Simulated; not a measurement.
Entries from a set of simulations; values are calculated unless marked as measured.

```cif
data_cai2
_symmetry_space_group_name_H-M 'P 1'
_symmetry_Int_Tables_number 1
_cell_length_a 4.3461
_cell_length_b 4.3461
_cell_length_c 30.4000
_cell_angle_alpha 90.000
_cell_angle_beta 90.000
_cell_angle_gamma 120.000
_cell_volume 497.29
loop_
_atom_site_label
_atom_site_type_symbol
_atom_site_fract_x
_atom_site_fract_y
_atom_site_fract_z
_atom_site_occupancy
Ca1 Ca 0.00000 0.00000 0.32895 1
I2 I 0.33333 0.66667 0.38661 1
I3 I 0.66667 0.33333 0.27128 1
_calc_subject 'CaI2 monolayer (1T): phonons and vibrational spectra'
_calc_method 'DFT LDA, scalar-relativistic, plane waves, PAW'
_calc_program 'unnamed code'
_calc_settings_of_one_run 'cutoff 420 eV, 6×6×1 k-mesh, 3×3×1 q-mesh, fixed occupations'
_calc_cost '5 runs, 3.8 min in all on 8 threads of Arm Neoverse V2, shared host (the runs of this entry)'
_calc_notes 'Values taken over the cell’s volume include its vacuum. The program’s warnings: phonon interpolation lacks quadrupole term, symmetry narrowed by fft grid and vibrations at or below zero. In a sheet or slab the interpolated bending branch near Γ is rough, since the rotational sum rule isn’t imposed. Spin-orbit coupling is left out, which can matter for the heavy elements here. The starting cell was built on a prototype and not taken from a measurement. These are harmonic frequencies at zero temperature: anharmonic shifts, linewidths and thermal expansion are left out.'
_calc_space_group_after_relaxation_within_0p01_a 'P-3m1'
_calc_area_per_atom '5.45 Å²'
_calc_gap_on_the_k_mesh '3.54 eV'
_calc_highest_optical_mode_at_the_zone_centre_no_lo_to_term '235 cm⁻¹'
_calc_lowest_optical_zone_centre_mode '71.5 cm⁻¹'
_calc_largest_born_charge_third_of_the_trace '1.75 e'
_calc_lowest_mode_on_the_q_mesh_acoustic_modes_at_gamma_apart '27.1 cm⁻¹'
_calc_highest_frequency_on_the_path_or_at_a_solved_wavevector '235 cm⁻¹'
_calc_imaginary_modes_on_the_3x3x1_q_mesh 'none'
```

[Logs are printed without paths, hosts, clocks, repeated set-up lines and the standing remarks that a program may print on its own settings, such as how far it seeks lower states.]

[Hosts, paths, dates, database ids (printed as entryN), source tags and the programs' standing remarks are cut or masked in the printed files.]
